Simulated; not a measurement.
# Bands, cutoff and cost in G0W0 for CF (chair-type functionalised monolayer)

Wanted: a G0W0 gap for CF (chair-type functionalised monolayer) that is converged in bands and cutoff, or an estimate of the limit.

Method: G0W0 on PBE, plane waves, PAW; PAW set soft_1.

### 1. The starting structure

The cell holds 4 atoms: 2 C and 2 F. Cell: a = 2.606 Å, b = 2.606 Å, c = 29.700 Å, α = 90.0°, β = 90.0°, γ = 120.0°. Vacuum lies along c.

The structure was relaxed with PBE. The runs that relaxed it are not among those shown. The Coulomb interaction is cut off across the vacuum.

### 2. 75 empty bands, screening to 33 eV

Now the one-shot GW correction: screening in the RPA, then the self-energy of the levels asked for. This step takes PAW set soft_1 files.

File input.yaml:

```yaml
crystal:
  lattice:
    - [2.6060243883, 0.0, 0.0]
    - [-1.3030121942, 2.2568833232, 0.0]
    - [0.0, 0.0, 29.7]
  atoms:
    - { symbol: C, position: [0.3333333333, 0.6666666667, 0.5082879052] }
    - { symbol: C, position: [0.6666666667, 0.3333333333, 0.4917120948] }
    - { symbol: F, position: [0.3333333333, 0.6666666667, 0.554508007] }
    - { symbol: F, position: [0.6666666667, 0.3333333333, 0.445491993] }
  periodic: [true, true, false]
kpoints:
  mp_grid: { grid: [9, 9, 1] }
hamiltonian:
  xc: pbe
  pseudopotentials: { kind: paw, paw: { folder: soft_1 } }
scf:
  occupations: { method: fixed }
gw:
  n_empty_bands: 75
  ecut_chi: 33.0
  qp_bands: [v2, c2]
  qp_kpoints: band_edges
  screening: { model: contour_deformation }
```

Launch:

```sh
> dft run input.yaml --threads 3 --pin off --max-ram 92160MiB --backend cuda --events-out ev --progress --plain --runs-dir out --devices 1 --max-vram 13GiB
```

Numbers of over 12 decimals in the logs are rounded to 6 here.

Output:

```text
GPUs: using 1 of 1 available (devices: 1).
Engine: dft, x86_64-unknown-linux-gnu
Pseudopotentials: kind: paw
Pseudopotential: C, paw, valence charge 4, recommended cutoff 420 eV (normal), soft_1/C.paw
Pseudopotential: F, paw, valence charge 7, recommended cutoff 420 eV (normal), soft_1/F.paw
Functional definition: PBE
  parameter kappa = 0.804
  parameter beta = 0.066725
  exchange = pbe_x(kappa = kappa, mu = beta*pi^2/3)
  correlation = pbe_c(beta = beta)
device memory: the entry about to start is reckoned to put 0.8 GiB on a device that reports 44.0 GiB free (of which the cap on the GPU budget leaves the run 13.0 GiB)
GPU FFT provider: cuFFT
GPU libraries: cuBLAS 13.8.2, cuFFT 12.4.0, cuSOLVER 12.3.4
Crystal: 4 atoms, lattice volume = 174.680 Å³
Basis set: ecut = 420 eV, 3513 PW (Γ)
Bands: 15, of which v1, the nominal top of the filled ones, is band 11 counted from 1 (10 counted from 0)
Symmetry: 12 space group operations
Space group: P-3m1 (ITA 164), of the structure as read, at distance tolerance 5.6e-5 Å
k-points: 12 of 81
Non-local potential: C, projectors of the file, l = 0: 2, l = 1: 2, l = 2: 1
Non-local potential: F, projectors of the file, l = 0: 2, l = 1: 2, l = 2: 1
PAW form: soft (Blöchl's): semilocal exchange-correlation on the pseudo side does not see the compensation charge
PAW one-centre angular grid: C, 110 points (default); XC on 64 Gauss nodes
PAW one-centre angular grid: F, 110 points (default); XC on 64 Gauss nodes
Initial density: superposition of atomic densities (neutral atoms: chi_scale 0, normalization atom)
Initial wavefunctions: pseudopotential atomic-orbital guess
GPU buffer pool allocated for 64800 grid points (all kernels)
GPU transforms: local potential and band sums: pruned to the plane-wave sphere, on 18×18×200
Functional: x = pbe(κ = 0.804, μ = 0.219515), c = pbe(β = 0.066725)
SCF iter   1: F=—  HF=-2117.069746 eV  |F-HF|=—  |Δ(HF+E_count)|=         —  Δρ=5.68e-2  dr2=2.57e0  ethr=3.10e-3  ⟨swp⟩=6.2  Hψ=1133  notcnv=0  defer=21
preconditioner: auto → Resta (q_TF=auto, 1.932 Å⁻¹)  ε∞=1.5  [insulator: Δε(μ)=3.714 eV  Ē_g=18.724 eV  n_scr=18 (ndim 8)  ℏωp=13.2 eV  f_vac=0.794  ε∞_Penn≈1.5  vacuum switching on, ρ_ref=2.5e-2 e/Å³]
SCF iter   2: F=—  HF=-2116.419658 eV  |F-HF|=—  |Δ(HF+E_count)|=   6.50e-1  Δρ=2.66e-2  dr2=4.76e-1  ethr=3.10e-3  ⟨swp⟩=3.2  Hψ=518  notcnv=0  defer=20
SCF iter   3: F=—  HF=-2116.332754 eV  |F-HF|=—  |Δ(HF+E_count)|=   8.69e-2  Δρ=1.06e-2  dr2=1.06e-1  ethr=2.16e-3  ⟨swp⟩=3.2  Hψ=459  notcnv=0  defer=22
SCF iter   4: F=—  HF=-2116.318349 eV  |F-HF|=—  |Δ(HF+E_count)|=   1.44e-2  Δρ=1.39e-3  dr2=1.41e-3  ethr=4.82e-4  ⟨swp⟩=3.6  Hψ=490  notcnv=0  defer=22
SCF iter   5: F=—  HF=-2116.318666 eV  |F-HF|=—  |Δ(HF+E_count)|=   3.16e-4  Δρ=2.85e-4  dr2=5.42e-5  ethr=6.43e-6  ⟨swp⟩=3.6  Hψ=454  notcnv=0  defer=24
SCF iter   6: F=—  HF=-2116.318681 eV  |F-HF|=—  |Δ(HF+E_count)|=   1.56e-5  Δρ=5.69e-5  dr2=2.11e-6  ethr=2.46e-7  ⟨swp⟩=3.3  Hψ=402  notcnv=0  defer=24
SCF iter   7: F=—  HF=-2116.318684 eV  |F-HF|=—  |Δ(HF+E_count)|=   2.98e-6  Δρ=1.67e-5  dr2=2.62e-7  ethr=9.61e-9  ⟨swp⟩=3.2  Hψ=395  notcnv=0  defer=24
SCF iter   8: F=-2116.318684 eV  HF=-2116.318684 eV  |F-HF|=2.82e-9  |Δ(HF+E_count)|=   7.50e-8  Δρ=2.36e-6  dr2=4.69e-9  ethr=4.55e-10  ⟨swp⟩=11.9  Hψ=964  notcnv=0
SCF 1 converged in 8 iterations: F = -2116.318684 eV  dr2 = 4.69e-9
  greatest PAW one-centre occupation: 0.933 electrons in one spin orbital (limit 2), on the F atom at site 3 (counted from 0), in its partial waves of l = 0
device memory: the entry about to start is reckoned to put 0.8 GiB on a device that reports 44.0 GiB free (of which the cap on the GPU budget leaves the run 13.0 GiB)
NSCF: frozen V_eff on 12 k-points, pencils in batches of 32, up to order 60
the band table was solved once the SCF had ended and its energy, with any forces and stress, was formed, with the checks that follow a solve (1739 applications of the Hamiltonian). They found nothing against the state; the energy, forces and stress were not computed again (output.eigenvalues in the input reference)
device memory: the entry about to start is reckoned to put 3.8 GiB on a device that reports 44.0 GiB free (of which the cap on the GPU budget leaves the run 13.0 GiB)
NSCF: frozen V_eff on 12 k-points
G₀W₀ screening: q 1/12
[... further progress lines ...]
device memory: the entry about to start is reckoned to put 0.4 GiB on a device that reports 44.5 GiB free (of which the cap on the GPU budget leaves the run 13.0 GiB)
NSCF: frozen V_eff on 1 k-points
SCF converged after 8 iterations
Free energy (F): -2116.318684 eV
Harris-Foulkes:  -2116.318684 eV  (|F-HF|=2.82e-9)
Internal energy: -2116.318684 eV  (E = F + TS)
E sigma→0 (E₀):  -2116.318684 eV
Fermi energy:    -7.714397 eV
--- Per-component energies (eV) ---
  E_band       = -382.032477
  E_kinetic    = 568.523963
  E_local      = -44929.019888  (includes V_loc(G=0)·N_el)
  E_nonlocal   = 219.965011
  E_hartree    = 22114.990083
  E_xc         = -246.457192
  E_vxc        = -311.484504  (∫ρ·V_xc dr)
  E_paw        = -608.925667  (= ΣΔE_a)
  E_vpaw       = -159.999589  (= ΣTr[D̂ρ^β])
  E_aug_tail   = 0.001464  (compensation charges beyond the density's cutoff)
  E_ewald      = 20764.603542
  E_smearing   = -0.000000  (= −TS)
  E_closure    = -0.000000  (closes the sum)
  Σ components = -2116.318684   (vs F -2116.318684, Δ=0.00e0)
--- Band table (eV; the first three rows and the last of 12) ---
  k-point 0: bands = [... 7 lower, -10.8199, -10.8199, -7.7144, -7.7144, -4.5097, -0.3515, -0.3515, -0.3019]
  k-point 1: bands = [... 7 lower, -11.0283, -10.8647, -8.4709, -7.9884, -3.9186, -0.2988 (-0.2989°), 0.0725, 0.2339]
  k-point 2: bands = [... 7 lower, -11.5144, -10.9957, -9.8372, -8.4923, -3.0509, -0.0632 (-0.0632°), 1.0657, 1.3560]
  k-point 11: bands = [... 7 lower, -12.7242, -11.3607, -11.3607, -10.6863, 1.2059, 1.2059, 3.2442, 4.6716]
  ° read free of the cell's end (the report's vacuum.weakly_bound_levels)
--- G₀W₀: contour deformation, 5 samples at zero and on the imaginary axis and 4 off it, 81 q-points, 75 empty bands' worth ---
  eigenvalues of the whole cell's RPA ε∞ on this k-mesh (on a slab, of 1 + 4πα/V) = 1.1144, 1.4004, 1.4004; static W/v taken at q = 0 is 0.809722
  gw.qp_kpoints: band_edges: 7 of 12 stored k-points solved, in 2 passes; an edge of the gap read off the rows below is read off those points alone
    valence top: of the k-points left out ik 6 came nearest to being solved in a further pass, in band 11 (counted from 1, as in the quasiparticle table): it holds the edge there only if its correction is more favourable than any solved in that band by at least 1.388 eV; those differ by 1.374 eV
    conduction bottom: of the k-points left out ik 6 came nearest to being solved in a further pass, in band 12 (counted from 1, as in the quasiparticle table): it holds the edge there only if its correction is more favourable than any solved in that band by at least 2.332 eV; those differ by 0.965 eV
  `?` marks the rows in doubt; gw_qp.tsv's column doubts and the gw_qp event give each row's grounds
    ik  band        ε_KS         Σx   Σc(E_QP)       V_xc       Z   E_QP_lin       E_QP  E_QP is
     0    10     -7.7144   -25.5871     3.0667   -21.1059  0.8489    -9.1444    -9.1288  root
     0    11     -7.7144   -25.5871     3.0667   -21.1059  0.8489    -9.1444    -9.1288  root
     0    12     -4.5097   -10.9926    -3.1579   -16.6140  0.8626    -1.9953    -2.0462  root
     0    13     -0.3515   -10.3009    -3.5957   -16.8809  0.8507     2.7523     2.6327  root ?
     1    10     -8.4709   -26.8961     3.4375   -21.6522  0.8429   -10.3081   -10.2772  root
     1    11     -7.9884   -26.2467     3.2337   -21.4233  0.8467    -9.5991    -9.5780  root
     1    12     -3.9186   -11.1889    -3.2088   -16.9510  0.8601    -1.3041    -1.3652  root
     1    13     -0.2988    -8.6035    -3.1779   -14.3863  0.8644     2.3739     2.3060  root
     2    10     -9.8372   -28.6031     4.1381   -22.0840  0.8318   -12.2943   -12.2181  root
     2    11     -8.4923   -27.5553     3.5853   -22.0495  0.8424   -10.4483   -10.4128  root
     2    12     -3.0509   -11.2595    -3.3808   -17.2941  0.8557    -0.3210    -0.3971  root
     2    13     -0.0632    -9.4457    -3.5199   -15.6165  0.8568     2.6642     2.5876  root
     3    10    -11.0245   -29.3981     4.6556   -22.0064  0.8220   -13.8821   -13.7605  root ?
     3    11     -8.8950   -28.5414     3.8727   -22.4986  0.8391   -11.1151   -11.0652  root
     3    12     -2.5433   -10.2452    -3.5050   -16.3589  0.8551     0.1362     0.0654  root
     3    13      0.3989   -11.4641    -3.9861   -18.3261  0.8446     3.3864     3.2748  root ?
     4    10    -11.2636   -32.5451     5.3326   -24.0948  0.8157   -14.5878   -14.3812  root ?
     4    11     -9.1060   -28.9898     4.0156   -22.6856  0.8374   -11.4526   -11.3946  root
     4    12     -2.3138    -9.0412    -3.5860   -15.1316  0.8564     0.2521     0.1906  root
     4    13      0.8570   -12.5700    -4.3092   -19.9593  0.8363     4.0985     3.9371  root ?
     5    10     -9.3391   -28.3682     3.9410   -22.2013  0.8357   -11.6244   -11.5650  root
     5    11     -8.5295   -27.3467     3.5414   -21.8928  0.8423   -10.4774   -10.4420  root
     5    12     -3.1138   -11.4528    -3.3717   -17.5034  0.8559    -0.3536    -0.4349  root
     5    13      0.1814    -8.9014    -3.4303   -15.0455  0.8553     2.9723     2.8952  root
    11    10    -11.3607   -30.6662     4.8979   -22.8718  0.8201   -14.4038   -14.2572  root ?
    11    11    -10.6863   -29.6636     4.6475   -22.2279  0.8240   -13.5990   -13.4744  root ?
    11    12      1.2059   -11.8864    -4.4909   -19.8063  0.8288     4.7355     4.6349  root ?
    11    13      1.2059   -11.8864    -4.4909   -19.8063  0.8288     4.7355     4.6349  root ?
```

Run time: 20 s. Hardware: 1 × NVIDIA H100 80GB HBM3 (shared by 6 runs) with 3 threads of AMD EPYC 7R13 (Zen 3), shared host; peak memory 1.1 GiB.

Numbers from this step:

```
bands summed                                 : 86
plane waves in the screening matrix          : 81
q-points in the mesh                         : 81
G0W0 gap on the mesh                         : 7.083 eV
k of the valence top                         : 0, 0, 0
k of the conduction bottom                   : 0, 0, 0
starting gap on the mesh                     : 3.205 eV
Z at the valence top                         : 0.8489
Z at the conduction bottom                   : 0.8626
least direct G0W0 gap on the computed points : 7.083 eV
```

The gap on the mesh goes from 3.20 eV to 7.08 eV, a correction of +3.88 eV. Between the two edge states, bare exchange in place of the xc potential would open the gap by 10.10 eV, and correlation takes back 6.22 eV.

### 3. 212 empty bands, screening to 66 eV

Another rung: the empty bands reach about as high as the screening cutoff, so the two stay in balance.

input.yaml: that of step 2 with these lines changed.

```diff
@@ -19,4 +19,4 @@
 gw:
-  n_empty_bands: 75
-  ecut_chi: 33.0
+  n_empty_bands: 212
+  ecut_chi: 66.0
   qp_bands: [v2, c2]
```

Output:

```text
GPUs: using 1 of 1 available (devices: 1).
[...]
GPU FFT provider: cuFFT
GPU libraries: cuBLAS 13.8.2, cuFFT 12.4.0, cuSOLVER 12.3.4
Crystal: 4 atoms, lattice volume = 174.680 Å³
Basis set: ecut = 420 eV, 3513 PW (Γ)
Bands: 15, of which v1, the nominal top of the filled ones, is band 11 counted from 1 (10 counted from 0)
Symmetry: 12 space group operations
[...]
k-points: 12 of 81
[...]
GPU buffer pool allocated for 64800 grid points (all kernels)
[...]
SCF iter   1: F=—  HF=-2117.069746 eV  |F-HF|=—  |Δ(HF+E_count)|=         —  Δρ=5.68e-2  dr2=2.57e0  ethr=3.10e-3  ⟨swp⟩=6.2  Hψ=1133  notcnv=0  defer=21
[...]
SCF iter   8: F=-2116.318684 eV  HF=-2116.318684 eV  |F-HF|=2.82e-9  |Δ(HF+E_count)|=   7.50e-8  Δρ=2.36e-6  dr2=4.69e-9  ethr=4.55e-10  ⟨swp⟩=11.9  Hψ=964  notcnv=0
SCF 1 converged in 8 iterations: F = -2116.318684 eV  dr2 = 4.69e-9
[...]
NSCF: frozen V_eff on 12 k-points, pencils in batches of 32, up to order 60
[...]
NSCF: frozen V_eff on 12 k-points
G₀W₀ screening: q 1/12
[... further progress lines ...]
[...]
SCF converged after 8 iterations
Free energy (F): -2116.318684 eV
[...]
Internal energy: -2116.318684 eV  (E = F + TS)
E sigma→0 (E₀):  -2116.318684 eV
Fermi energy:    -7.714397 eV
[...]
--- Band table (eV; the first three rows and the last of 12) ---
  k-point 0: bands = [... 7 lower, -10.8199, -10.8199, -7.7144, -7.7144, -4.5097, -0.3515, -0.3515, -0.3019]
  k-point 1: bands = [... 7 lower, -11.0283, -10.8647, -8.4709, -7.9884, -3.9186, -0.2988 (-0.2989°), 0.0725, 0.2339]
  k-point 2: bands = [... 7 lower, -11.5144, -10.9957, -9.8372, -8.4923, -3.0509, -0.0632 (-0.0632°), 1.0657, 1.3560]
  k-point 11: bands = [... 7 lower, -12.7242, -11.3607, -11.3607, -10.6863, 1.2059, 1.2059, 3.2442, 4.6716]
  ° read free of the cell's end (the report's vacuum.weakly_bound_levels)
[...]
0    10     -7.7144   -25.5871     3.1323   -21.1059  0.8322    -9.0771    -9.0632  root
     0    11     -7.7144   -25.5871     3.1323   -21.1059  0.8322    -9.0771    -9.0632  root
     0    12     -4.5097   -10.9926    -3.4494   -16.6140  0.8532    -2.3009    -2.3377  root
     0    13     -0.3515   -10.3009    -4.0916   -16.8809  0.8362     2.1967     2.1369  root
     1    10     -8.4709   -26.8961     3.6381   -21.6522  0.8259   -10.1000   -10.0766  root
     1    11     -7.9884   -26.2467     3.3653   -21.4233  0.8298    -9.4638    -9.4464  root
     1    12     -3.9186   -11.1889    -3.5111   -16.9510  0.8505    -1.6241    -1.6676  root
     1    13     -0.2988    -8.6035    -3.6090   -14.3863  0.8536     1.9152     1.8749  root
[...]
5    12     -3.1138   -11.4528    -3.6808   -17.5034  0.8458    -0.6882    -0.7441  root
     5    13      0.1814    -8.9014    -3.8916   -15.0455  0.8449     2.4782     2.4338  root
    11    10    -11.3607   -30.6662     5.3896   -22.8718  0.8029   -13.8516   -13.7655  root
    11    11    -10.6863   -29.6636     5.0925   -22.2279  0.8076   -13.1054   -13.0295  root
    11    12      1.2059   -11.8864    -5.0147   -19.8063  0.8171     4.2391     4.1111  root ?
    11    13      1.2059   -11.8864    -5.0147   -19.8063  0.8171     4.2391     4.1111  root ?
```

Wall time 51 s (1 × NVIDIA H100 80GB HBM3 (shared by 6 runs) with 3 threads); peak memory 1.3 GiB.

This step gave:

```yaml
bands_summed: 223
plane_waves_in_the_screening_matrix: 213
q_points_in_the_mesh: 81
g0w0_gap_on_the_mesh: 6.726 eV
k_of_the_valence_top: 0, 0, 0
k_of_the_conduction_bottom: 0, 0, 0
starting_gap_on_the_mesh: 3.205 eV
z_at_the_valence_top: 0.8322
z_at_the_conduction_bottom: 0.8532
least_direct_g0w0_gap_on_the_computed_points: 6.726 eV
```

Against the run with 9×9×1 mesh, 75 empty bands, screening to 33 eV, PAW set soft_1 files, the gap moves by −0.36 eV.

### 4. 457 empty bands, screening to 110 eV

input.yaml: that of step 3 with these lines changed.

```diff
@@ -18,5 +18,6 @@
   occupations: { method: fixed }
+  convergence: { dr2_threshold: 1.0e-10 }
 gw:
-  n_empty_bands: 212
-  ecut_chi: 66.0
+  n_empty_bands: 457
+  ecut_chi: 110.0
   qp_bands: [v2, c2]
```

Output:

```text
GPUs: using 1 of 1 available (devices: 1).
[...]
GPU FFT provider: cuFFT
GPU libraries: cuBLAS 13.8.2, cuFFT 12.4.0, cuSOLVER 12.3.4
Crystal: 4 atoms, lattice volume = 174.680 Å³
Basis set: ecut = 420 eV, 3513 PW (Γ)
Bands: 15, of which v1, the nominal top of the filled ones, is band 11 counted from 1 (10 counted from 0)
Symmetry: 12 space group operations
[...]
k-points: 12 of 81
[...]
1    13     -0.2989    -8.6039    -3.8832   -14.3869  0.8494     1.6295     1.6008  root
[...]
11    10    -11.3607   -30.6662     5.3940   -22.8718  0.7979   -13.8447   -13.7611  root
    11    11    -10.6863   -29.6636     5.0907   -22.2279  0.8027   -13.1050   -13.0312  root
    11    12      1.2059   -11.8864    -5.2414   -19.8063  0.8131     3.9814     3.8844  root
    11    13      1.2059   -11.8864    -5.2414   -19.8063  0.8131     3.9814     3.8844  root
[key lines of the parts left out:]
SCF converged after 9 iterations
Free energy (F): -2116.318684 eV
Fermi energy:    -7.714442 eV
```

It took 31 s on 1 × NVIDIA H100 80GB HBM3 (shared by 6 runs) with 3 threads; peak memory 1.9 GiB.

This step gave:

```
bands summed                                 : 468
plane waves in the screening matrix          : 447
G0W0 gap on the mesh                         : 6.809 eV
k of the valence top                         : 0, 0, 0
k of the conduction bottom                   : 0, 0, 0
starting gap on the mesh                     : 3.205 eV
least direct G0W0 gap on the computed points : 6.809 eV
```

Against the run with 9×9×1 mesh, 212 empty bands, screening to 66 eV, PAW set soft_1 files, the gap moves by +0.08 eV.

### 5. 840 empty bands, screening to 165 eV

input.yaml: that of step 4 with these lines changed.

```diff
@@ -18,6 +18,5 @@
   occupations: { method: fixed }
-  convergence: { dr2_threshold: 1.0e-10 }
 gw:
-  n_empty_bands: 457
-  ecut_chi: 110.0
+  n_empty_bands: 840
+  ecut_chi: 165.0
   qp_bands: [v2, c2]
```

Output:

```text
GPUs: using 1 of 1 available (devices: 1).
[...]
GPU FFT provider: cuFFT
GPU libraries: cuBLAS 13.8.2, cuFFT 12.4.0, cuSOLVER 12.3.4
Crystal: 4 atoms, lattice volume = 174.680 Å³
Basis set: ecut = 420 eV, 3513 PW (Γ)
Bands: 15, of which v1, the nominal top of the filled ones, is band 11 counted from 1 (10 counted from 0)
Symmetry: 12 space group operations
[...]
k-points: 12 of 81
[...]
1    13     -0.2988    -8.6035    -4.0456   -14.3863  0.8482     1.4613     1.4383  root
[...]
11    10    -11.3607   -30.6662     5.2498   -22.8718  0.7966   -14.0004   -13.9053  root
    11    11    -10.6863   -29.6636     4.9522   -22.2279  0.8015   -13.2537   -13.1697  root
    11    12      1.2059   -11.8864    -5.4085   -19.8063  0.8112     3.7972     3.7173  root
    11    13      1.2059   -11.8864    -5.4085   -19.8063  0.8112     3.7972     3.7173  root
[key lines of the parts left out:]
SCF converged after 8 iterations
Free energy (F): -2116.318684 eV
Fermi energy:    -7.714397 eV
```

Wall time 78 s (1 × NVIDIA H100 80GB HBM3 (shared by 6 runs) with 3 threads); peak memory 3.5 GiB.

Numbers from this step:

```
bands summed                                 : 851
plane waves in the screening matrix          : 861
G0W0 gap on the mesh                         : 6.937 eV
k of the valence top                         : 0, 0, 0
k of the conduction bottom                   : 0, 0, 0
starting gap on the mesh                     : 3.205 eV
least direct G0W0 gap on the computed points : 6.937 eV
```

Against the run with 9×9×1 mesh, 457 empty bands, screening to 110 eV, PAW set soft_1 files, the gap moves by +0.13 eV.

(Continued in part 2 of 2.)

[Paths, hosts, dates, memory and timing lines, banners, echoed tables and standing remarks are left out of the program output.]

[Logs are printed without paths, hosts, clocks, repeated set-up lines and the standing remarks that a program may print on its own settings, such as how far it seeks lower states.]

[Runs of the session that timed out or met a known fault of the program may be left out.]

[Cells called generated may have been cut or substituted from an entry of the Crystallography Open Database or the Materials Project.]

[Hosts, paths, dates, database ids (printed as entryN), source tags and the programs' standing remarks are cut or masked in the printed files.]
